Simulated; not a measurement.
# Simulated STM of Ag(100)-(2x1)-S, hollow site

What would an STM show on Ag(100)-(2x1)-S, hollow site at several biases?

Calculated with an electronic-structure code; plane-wave DFT, PBE-D3(BJ), built-in PAW, in the first sound run; inputs show where later runs differ.

## (1) The starting structure

The cell holds 9 atoms: 8 Ag and 1 S. Cell: a = 5.784 Å, b = 2.892 Å, c = 24.657 Å, α = 90.0°, β = 90.0°, γ = 90.0°. Vacuum lies along c.

## (2) Relaxation

The structure is relaxed first, because levels and dipoles at a surface follow the positions of the outer atoms.

Contents of input.yaml:

```yaml
crystal:
  lattice:
    - [5.7841334701, 0.0, 0.0]
    - [0.0, 2.8920667351, 0.0]
    - [0.0, 0.0, 24.6574897372]
  atoms:
    - { symbol: Ag, position: [0.25, 0.5, 0.3447228445] }
    - { symbol: Ag, position: [0.75, 0.5, 0.3447228445] }
    - { symbol: Ag, position: [0.0, 0.0, 0.4276591053] }
    - { symbol: Ag, position: [0.5, 0.0, 0.4276591053] }
    - { symbol: Ag, position: [0.25, 0.5, 0.5105953661] }
    - { symbol: Ag, position: [0.75, 0.5, 0.5105953661] }
    - { symbol: Ag, position: [0.0, 0.0, 0.5935316269] }
    - { symbol: Ag, position: [0.5, 0.0, 0.5935316269] }
    - { symbol: S, position: [0.25, 0.5, 0.6552771555] }
kpoints:
  mp_grid: { grid: [5, 10, 1] }
hamiltonian:
  xc: pbe
  dispersion: d3bj
scf:
  occupations: { method: fermi_dirac, width: 0.1 }
  convergence: { dr2_threshold: 1.0e-08 }
efield:
  axis: 3
  dipole_correction: true
  ramp_position: 0.97
  ramp_width: 0.06
relax:
  f_tol: 0.015
  max_steps: 90
  constraints: [{ sites: [0, 1, 2, 3] }]
output:
  write_potential: true
  write_density: true
  volumetric_format: npy
```

Started as:

```console
$ dft run input.yaml --threads 4 --pin off --max-ram 6144MiB --backend cpu --events-out ev --progress --plain --runs-dir out
```

Numbers of over 12 decimals in the logs are rounded to 6 here.

The program printed:

```text
Engine: dft, aarch64-unknown-linux-gnu
Pseudopotentials: kind: paw
Pseudopotential: Ag, paw, valence charge 19, recommended cutoff 420 eV (normal), Ag.paw
Pseudopotential: S, paw, valence charge 6, recommended cutoff 420 eV (normal), S.paw
Functional definition: PBE
  parameter kappa = 0.804
  parameter beta = 0.066725
  exchange = pbe_x(kappa = kappa, mu = beta*pi^2/3)
  correlation = pbe_c(beta = beta)
Crystal: 9 atoms, lattice volume = 412.473 Å³
Basis set: ecut = 420 eV, 8085 PW (Γ), exchange–correlation on 80×40×360 points (8 copies of the dense FFT grid, shifted against one another)
Bands: 95, of which v1, the nominal top of the filled ones, is band 79 counted from 1 (78 counted from 0)
Symmetry: 4 space group operations
Space group: Pmm2 (ITA 25), of the structure as read, at distance tolerance 7.4e-5 Å
k-points: 18 of 50
Non-local potential: Ag, projectors of the file, l = 0: 3, l = 1: 2, l = 2: 2, l = 3: 1
Non-local potential: S, projectors of the file, l = 0: 2, l = 1: 2, l = 2: 2
PAW form: soft (Blöchl's): semilocal exchange-correlation on the pseudo side does not see the compensation charge
PAW one-centre angular grid: Ag, 590 points (default); XC on 64 Gauss nodes
PAW one-centre angular grid: S, 110 points (default); XC on 64 Gauss nodes
Initial density: superposition of atomic densities (neutral atoms: chi_scale 0, normalization atom), corrected by the library's trained network
Initial wavefunctions: pseudopotential atomic-orbital guess
Functional: x = pbe(κ = 0.804, μ = 0.219515), c = pbe(β = 0.066725)
SCF iter   1: F=—  HF=-61628.825032 eV  |F-HF|=—  |Δ(HF+E_count)|=         —  Δρ=2.17e-3  dr2=3.45e-1  ethr=1.77e-3  p=-0.136 e·Å  D=-5.97e-2 V/Å  ΔV_dip=1.47 eV  dr2_dipole=1.60e-1  V_vac-E_F(+/−)=5.58/4.11 eV  ⟨swp⟩=8.3  Hψ=7381  notcnv=0  defer=51
efield: sawtooth ramp at fractional position 0.9700 (set: `efield.ramp_position`, or a place that a band, a saddle search or an elastic batch's reference lends), width 0.0600; the density the first Hamiltonian is built on has a dipole p = -0.136 e·Å; the dipole correction subtracts the counter field D = -5.97e-2 V/Å, which shifts the + side's vacuum level by +1.47 eV against the − side's; the planar-averaged density in the ramp window peaks in size at 5.8e-6 e/Å³
preconditioner: auto → LDOS  [metal: Δε(μ)=0.223 eV  Ē_g=9.175 eV  σ=0.100 eV  W_gap=0.49  n_scr=80 (ndim 8)  ℏωp=17.7 eV  f_vac=0.588  D(μ)=1.96/eV (n_scr^D=6)  β→1.0]
SCF iter   2: F=—  HF=-61628.825988 eV  |F-HF|=—  |Δ(HF+E_count)|=   9.56e-4  Δρ=1.48e-3  dr2=4.55e-2  ethr=2.18e-4  p=-0.111 e·Å  D=-4.87e-2 V/Å  ΔV_dip=1.20 eV  dr2_dipole=1.42e-2  V_vac-E_F(+/−)=5.55/4.35 eV  ⟨swp⟩=1.8  Hψ=2158  notcnv=0  defer=89
SCF iter   3: F=—  HF=-61628.822993 eV  |F-HF|=—  |Δ(HF+E_count)|=   2.99e-3  Δρ=6.04e-4  dr2=3.53e-3  ethr=2.88e-5  p=-0.115 e·Å  D=-5.06e-2 V/Å  ΔV_dip=1.25 eV  dr2_dipole=3.80e-4  V_vac-E_F(+/−)=5.53/4.28 eV  ⟨swp⟩=2.2  Hψ=2502  notcnv=0  defer=89
SCF iter   4: F=—  HF=-61628.822391 eV  |F-HF|=—  |Δ(HF+E_count)|=   6.02e-4  Δρ=2.15e-4  dr2=2.97e-4  ethr=2.23e-6  p=-0.118 e·Å  D=-5.18e-2 V/Å  ΔV_dip=1.28 eV  dr2_dipole=4.36e-7  V_vac-E_F(+/−)=5.56/4.28 eV  ⟨swp⟩=2.2  Hψ=2647  notcnv=0  defer=89
SCF iter   5: F=—  HF=-61628.822343 eV  |F-HF|=—  |Δ(HF+E_count)|=   4.78e-5  Δρ=4.84e-5  dr2=1.65e-5  ethr=1.88e-7  p=-0.118 e·Å  D=-5.17e-2 V/Å  ΔV_dip=1.27 eV  dr2_dipole=1.18e-8  V_vac-E_F(+/−)=5.56/4.28 eV  ⟨swp⟩=2.9  Hψ=3100  notcnv=0  defer=89
SCF iter   6: F=—  HF=-61628.822536 eV  |F-HF|=—  |Δ(HF+E_count)|=   1.93e-4  Δρ=2.45e-5  dr2=3.34e-6  ethr=1.05e-8  p=-0.118 e·Å  D=-5.18e-2 V/Å  ΔV_dip=1.28 eV  dr2_dipole=4.21e-7  V_vac-E_F(+/−)=5.56/4.28 eV  ⟨swp⟩=2.2  Hψ=2533  notcnv=0  defer=89
SCF iter   7: F=—  HF=-61628.822234 eV  |F-HF|=—  |Δ(HF+E_count)|=   3.02e-4  Δρ=6.60e-6  dr2=2.23e-7  ethr=2.11e-9  p=-0.118 e·Å  D=-5.18e-2 V/Å  ΔV_dip=1.28 eV  dr2_dipole=7.49e-9  V_vac-E_F(+/−)=5.56/4.28 eV  ⟨swp⟩=2.0  Hψ=2698  notcnv=0  defer=87
SCF iter   8: F=—  HF=-61628.822234 eV  |F-HF|=—  |Δ(HF+E_count)|=   8.44e-8  Δρ=1.69e-6  dr2=1.36e-8  ethr=1.41e-10  p=-0.118 e·Å  D=-5.18e-2 V/Å  ΔV_dip=1.28 eV  dr2_dipole=3.22e-10  V_vac-E_F(+/−)=5.56/4.28 eV  ⟨swp⟩=2.1  Hψ=2454  notcnv=0  defer=87
SCF iter   9: F=-61628.822234 eV  HF=-61628.822234 eV  |F-HF|=6.21e-9  |Δ(HF+E_count)|=   2.05e-8  Δρ=6.36e-7  dr2=1.79e-9  ethr=6.33e-12  p=-0.118 e·Å  D=-5.18e-2 V/Å  ΔV_dip=1.28 eV  dr2_dipole=4.30e-11  V_vac-E_F(+/−)=5.56/4.28 eV  ⟨swp⟩=9.1  Hψ=10443  notcnv=0
SCF 1 converged in 9 iterations: F = -61628.822234 eV  dr2 = 1.79e-9
  greatest PAW one-centre occupation: 1.000 electrons in one spin orbital (limit 2), on the Ag atom at site 5 (counted from 0), in its partial waves of l = 0
relax step   1: F+E_penalty+E_count = -61628.82223426 eV  Δ(F+E_penalty+E_count) = +0.000e0 eV  max|allowed force component| = 5.800e-1 eV/Å  Δτ_max = 0.0000 Å  (9 SCF iters, accepted)
Initial density: handed on by an earlier stage of this run
Initial wavefunctions: those handed on with the density
iter 1 solved again at ethr=1.71e-5 eV; its pass at ethr=3.10e-3 eV (dr2=2.70e-2 eV) is discarded
SCF iter   1: F=—  HF=-61628.849023 eV  |F-HF|=—  |Δ(HF+E_count)|=         —  Δρ=1.80e-3  dr2=2.70e-2  ethr=1.71e-5  p=-0.118 e·Å  D=-5.18e-2 V/Å  ΔV_dip=1.28 eV  dr2_dipole=8.43e-3  V_vac-E_F(+/−)=5.58/4.30 eV  ⟨swp⟩=2.1  Hψ=6161  notcnv=0  defer=110
efield: sawtooth ramp at fractional position 0.9700 (set: `efield.ramp_position`, or a place that a band, a saddle search or an elastic batch's reference lends), width 0.0600; the density the first Hamiltonian is built on has a dipole p = -0.118 e·Å; the dipole correction subtracts the counter field D = -5.18e-2 V/Å, which shifts the + side's vacuum level by +1.28 eV against the − side's; the planar-averaged density in the ramp window peaks in size at 3.2e-7 e/Å³
preconditioner: auto → LDOS  [metal: Δε(μ)=0.141 eV  Ē_g=9.174 eV  σ=0.100 eV  W_gap=0.33  n_scr=80 (ndim 8)  ℏωp=17.7 eV  f_vac=0.588  D(μ)=1.70/eV (n_scr^D=6)  β→1.0]
SCF iter   2: F=—  HF=-61628.848325 eV  |F-HF|=—  |Δ(HF+E_count)|=   6.97e-4  Δρ=1.16e-3  dr2=1.31e-2  ethr=1.71e-5  p=-0.130 e·Å  D=-5.69e-2 V/Å  ΔV_dip=1.40 eV  dr2_dipole=3.62e-3  V_vac-E_F(+/−)=5.66/4.26 eV  ⟨swp⟩=2.0  Hψ=2522  notcnv=0  defer=110
SCF iter   3: F=—  HF=-61628.846919 eV  |F-HF|=—  |Δ(HF+E_count)|=   1.41e-3  Δρ=4.70e-4  dr2=1.13e-3  ethr=8.27e-6  p=-0.126 e·Å  D=-5.52e-2 V/Å  ΔV_dip=1.36 eV  dr2_dipole=1.36e-5  V_vac-E_F(+/−)=5.64/4.28 eV  ⟨swp⟩=2.1  Hψ=2518  notcnv=0  defer=110
[...]
SCF iter   3: F=—  HF=-61628.859992 eV  |F-HF|=—  |Δ(HF+E_count)|=   1.78e-4  Δρ=1.62e-4  dr2=1.73e-4  ethr=8.64e-7  p=-0.124 e·Å  D=-5.42e-2 V/Å  ΔV_dip=1.34 eV  dr2_dipole=1.10e-7  V_vac-E_F(+/−)=5.61/4.28 eV  ⟨swp⟩=2.0  Hψ=2428  notcnv=0  defer=110
SCF iter   4: F=—  HF=-61628.859945 eV  |F-HF|=—  |Δ(HF+E_count)|=   4.78e-5  Δρ=4.04e-5  dr2=1.12e-5  ethr=1.10e-7  p=-0.124 e·Å  D=-5.44e-2 V/Å  ΔV_dip=1.34 eV  dr2_dipole=4.22e-7  V_vac-E_F(+/−)=5.62/4.28 eV  ⟨swp⟩=3.0  Hψ=3039  notcnv=0  defer=110
SCF iter   5: F=—  HF=-61628.859839 eV  |F-HF|=—  |Δ(HF+E_count)|=   1.06e-4  Δρ=1.01e-5  dr2=3.74e-7  ethr=7.07e-9  p=-0.124 e·Å  D=-5.44e-2 V/Å  ΔV_dip=1.34 eV  dr2_dipole=2.80e-9  V_vac-E_F(+/−)=5.62/4.28 eV  ⟨swp⟩=2.4  Hψ=2672  notcnv=0  defer=110
SCF iter   6: F=—  HF=-61628.859839 eV  |F-HF|=—  |Δ(HF+E_count)|=   1.33e-7  Δρ=2.91e-6  dr2=3.19e-8  ethr=2.37e-10  p=-0.124 e·Å  D=-5.44e-2 V/Å  ΔV_dip=1.34 eV  dr2_dipole=1.05e-10  V_vac-E_F(+/−)=5.62/4.28 eV  ⟨swp⟩=2.4  Hψ=2672  notcnv=0  defer=110
SCF iter   7: F=-61628.859839 eV  HF=-61628.859839 eV  |F-HF|=1.57e-8  |Δ(HF+E_count)|=   4.10e-8  Δρ=1.03e-6  dr2=2.25e-9  ethr=6.33e-12  p=-0.124 e·Å  D=-5.44e-2 V/Å  ΔV_dip=1.34 eV  dr2_dipole=6.10e-12  V_vac-E_F(+/−)=5.62/4.28 eV  ⟨swp⟩=9.1  Hψ=10828  notcnv=0
SCF 3 converged in 7 iterations: F = -61628.859839 eV  dr2 = 2.25e-9
relax step   3: F+E_penalty+E_count = -61628.85983919 eV  Δ(F+E_penalty+E_count) = -1.328e-2 eV  max|allowed force component| = 2.473e-2 eV/Å  Δτ_max = 0.0349 Å  (7 SCF iters, accepted)
SCF iter   1: F=—  HF=-61628.860072 eV  |F-HF|=—  |Δ(HF+E_count)|=         —  Δρ=1.69e-4  dr2=1.33e-4  ethr=7.87e-7  p=-0.124 e·Å  D=-5.44e-2 V/Å  ΔV_dip=1.34 eV  dr2_dipole=2.53e-5  V_vac-E_F(+/−)=5.62/4.28 eV  ⟨swp⟩=3.2  Hψ=3938  notcnv=0  defer=110
efield: sawtooth ramp at fractional position 0.9700 (set: `efield.ramp_position`, or a place that a band, a saddle search or an elastic batch's reference lends), width 0.0600; the density the first Hamiltonian is built on has a dipole p = -0.124 e·Å; the dipole correction subtracts the counter field D = -5.44e-2 V/Å, which shifts the + side's vacuum level by +1.34 eV against the − side's; the planar-averaged density in the ramp window peaks in size at 3.4e-7 e/Å³
preconditioner: auto → LDOS  [metal: Δε(μ)=0.167 eV  Ē_g=9.175 eV  σ=0.100 eV  W_gap=0.39  n_scr=80 (ndim 8)  ℏωp=17.7 eV  f_vac=0.587  D(μ)=1.73/eV (n_scr^D=6)  β→1.0]
SCF iter   2: F=—  HF=-61628.860061 eV  |F-HF|=—  |Δ(HF+E_count)|=   1.18e-5  Δρ=1.09e-4  dr2=6.00e-5  ethr=8.44e-8  p=-0.125 e·Å  D=-5.47e-2 V/Å  ΔV_dip=1.35 eV  dr2_dipole=3.74e-10  V_vac-E_F(+/−)=5.62/4.27 eV  ⟨swp⟩=2.0  Hψ=3040  notcnv=0  defer=110
SCF iter   3: F=—  HF=-61628.860211 eV  |F-HF|=—  |Δ(HF+E_count)|=   1.51e-4  Δρ=3.39e-5  dr2=6.55e-6  ethr=3.80e-8  p=-0.124 e·Å  D=-5.46e-2 V/Å  ΔV_dip=1.35 eV  dr2_dipole=1.63e-12  V_vac-E_F(+/−)=5.62/4.28 eV  ⟨swp⟩=2.4  Hψ=2679  notcnv=0  defer=110
SCF iter   4: F=—  HF=-61628.859930 eV  |F-HF|=—  |Δ(HF+E_count)|=   2.81e-4  Δρ=6.09e-6  dr2=2.78e-7  ethr=4.14e-9  p=-0.125 e·Å  D=-5.46e-2 V/Å  ΔV_dip=1.35 eV  dr2_dipole=3.11e-8  V_vac-E_F(+/−)=5.62/4.28 eV  ⟨swp⟩=2.9  Hψ=3055  notcnv=0  defer=110
SCF iter   5: F=—  HF=-61628.859930 eV  |F-HF|=—  |Δ(HF+E_count)|=   3.68e-8  Δρ=1.79e-6  dr2=1.10e-8  ethr=1.76e-10  p=-0.124 e·Å  D=-5.46e-2 V/Å  ΔV_dip=1.35 eV  dr2_dipole=4.74e-11  V_vac-E_F(+/−)=5.62/4.28 eV  ⟨swp⟩=2.6  Hψ=2809  notcnv=0  defer=110
SCF iter   6: F=-61628.859930 eV  HF=-61628.859930 eV  |F-HF|=3.41e-9  |Δ(HF+E_count)|=   1.59e-8  Δρ=6.86e-7  dr2=1.67e-9  ethr=6.33e-12  p=-0.124 e·Å  D=-5.46e-2 V/Å  ΔV_dip=1.35 eV  dr2_dipole=7.83e-11  V_vac-E_F(+/−)=5.62/4.28 eV  ⟨swp⟩=8.7  Hψ=10189  notcnv=0
SCF 4 converged in 6 iterations: F = -61628.859930 eV  dr2 = 1.67e-9
relax step   4: F+E_penalty+E_count = -61628.85992985 eV  Δ(F+E_penalty+E_count) = -9.065e-5 eV  max|allowed force component| = 4.069e-3 eV/Å  Δτ_max = 0.0092 Å  (6 SCF iters, accepted)
NSCF: frozen V_eff on 18 k-points
the band table was solved once a step of the walk had ended and its energy, with any forces and stress, was formed, with the checks that follow a solve (9277 applications of the Hamiltonian). They found nothing against the state; the energy, forces and stress were not computed again (output.eigenvalues in the input reference)
WARN: The output density's exchange-correlation potential varies sharply where the density is thin. Do not read a vacuum level from v_tot or v_xc, or from such a field of the output density. On a cell that repeats whose density bears no net charge and no dipole along the vacuum's axis use v_es (v_loc + v_h of the components); under efield.dipole_correction with no amplitude use v_es + v_field, which holds any externa [...]
SCF converged after 6 iterations
Free energy (F): -61628.859930 eV
Harris-Foulkes:  -61628.859930 eV  (|F-HF|=3.41e-9)
Internal energy: -61628.795812 eV  (E = F + TS)
E sigma→0 (E₀):  -61628.827871 eV
Entropy (-TS):   -0.064117 eV (-7.124 meV/atom)
Fermi energy:    2.945991 eV
Dipole field:    D = -0.054624 V/Å  (p = -0.124513 e·Å, saw-weighted, corrected)
Work function:   Φ+ = 5.6226 eV   Φ− = 4.2758 eV
Levels:          The Fermi level and band energies are counted from a zero that moves with the ramp; work functions are not
--- Per-component energies (eV) ---
  E_band       = -4056.551930
  E_kinetic    = 4323.561113
  E_local      = -258410.747376  (includes V_loc(G=0)·N_el)
  E_nonlocal   = 670.806528
  E_hartree    = 127313.681235
  E_xc         = -1573.422084
  E_vxc        = -1962.923455  (∫ρ·V_xc dr)
  E_paw        = -31817.911099  (= ΣΔE_a)
  E_vpaw       = -3299.561923  (= ΣTr[D̂ρ^β])
  E_aug_tail   = 0.002583  (compensation charges beyond the density's cutoff)
  E_efield     = 0.003401  (sawtooth field / dipole correction)
  E_vefield    = -5.051901  (∫n·V_field dr)
  E_ewald      = 97869.054794
  E_disp       = -3.824908  (pairwise vdW)
  E_smearing   = -0.064117  (= −TS)
  E_closure    = -0.000000  (closes the sum)
  Σ components = -61628.859930   (vs F -61628.859930, Δ=0.00e0)
--- Forces (eV/Å), atoms counted from 1 ---
  atom   1  Ag    -0.00000000     0.00000000     0.04709056
  atom   2  Ag    -0.00000000     0.00000000     0.06645055
  atom   3  Ag    -0.08731405     0.00000000    -0.05517499
  atom   4  Ag     0.08731405    -0.00000000    -0.05517499
  atom   5  Ag     0.00000000     0.00000000    -0.00089789
  atom   6  Ag    -0.00000000    -0.00000000     0.00095185
  atom   7  Ag    -0.00034072     0.00000000    -0.00366530
  atom   8  Ag     0.00034072    -0.00000000    -0.00366530
  atom   9  S     -0.00000000    -0.00000000     0.00406915
  max |Σ_I F_I| component: 1.64e-5 eV/Å
--- Band table (eV; the first three rows and the last of 18) ---
  k-point 0: bands = [... 75 lower, 0.3058, 0.9741, 1.1737, 2.5400, 2.5588, 3.0086, 3.1459, 4.2797, ... 12 higher]
  k-point 1: bands = [... 75 lower, 0.5988, 1.1190, 1.5552, 2.8145, 2.8317, 3.3011, 3.5279, 3.8489, ... 12 higher]
  k-point 2: bands = [... 75 lower, 1.0043, 1.4003, 2.1545, 2.5758, 3.4536, 3.4689, 4.1138, 4.5126, ... 12 higher]
  k-point 17: bands = [... 75 lower, 2.3237, 3.3897, 3.5161, 4.1462, 4.3311, 4.4664, 5.5177, 5.6551, ... 12 higher]
--- Relaxed structure (4 steps of the walk, 4 accepted, 0 SCFs on fresh bases) ---
  F+E_penalty+E_count = -61628.85992985 eV   max|allowed force component| = 4.069e-3 eV/Å
  atoms:
    - { symbol: Ag, position: [0.25, 0.500000, 0.344723] }
    - { symbol: Ag, position: [0.75, 0.500000, 0.344723] }
    - { symbol: Ag, position: [0.0, 0.0, 0.427659] }
    - { symbol: Ag, position: [0.5, 0.0, 0.427659] }
    - { symbol: Ag, position: [0.25, 0.500000, 0.509094] }
    - { symbol: Ag, position: [0.75, 0.500000, 0.511177] }
    - { symbol: Ag, position: [-0.00860499, 0, 0.594032] }
    - { symbol: Ag, position: [0.508605, 0, 0.594032] }
    - { symbol: S, position: [0.25, 0.500000, 0.655874] }
```

The job ended after 50 s (4 threads of Arm Neoverse V2, shared host; peak memory 1.3 GiB).

Relaxation path:

```
step  energy less that of the first step (eV)  largest force component (eV/Å)
   1                                   0.0000                          0.5800
   2                                  -0.0243                          0.2962
   3                                  -0.0376                          0.0247
   4                                  -0.0377                          0.0041
```

The run keeps the 4 symmetry operations that it works with, so distortions that break them were not tested.

The atoms that moved most (Å):

```
atom      dx     dy      dz  length
 Ag8   0.050  0.000   0.012   0.051
 Ag7  -0.050  0.000   0.012   0.051
 Ag5   0.000  0.000  -0.037   0.037
  S9   0.000  0.000   0.015   0.015
 Ag6   0.000  0.000   0.014   0.014
```

This step gave:

```yaml
energy_at_zero_smearing: -61628.8279 eV
work_function_upper_face: 5.623 eV
work_function_lower_face: 4.276 eV
dipole_along_the_normal: -0.1245 e·Å
step_between_the_vacuum_levels: 1.347 eV
```

The relaxation took 4 steps and lowered the energy by 0.038 eV; the largest force on the free atoms ends at 0.0041 eV/Å.

The work function of the upper face is 5.62 eV.

[end of part 1 of 3]

[Logs are printed without paths, hosts, clocks, repeated set-up lines and the standing remarks that a program may print on its own settings, such as how far it seeks lower states.]

[Hosts, paths, dates, database ids (printed as entryN), source tags and the programs' standing remarks are cut or masked in the printed files.]
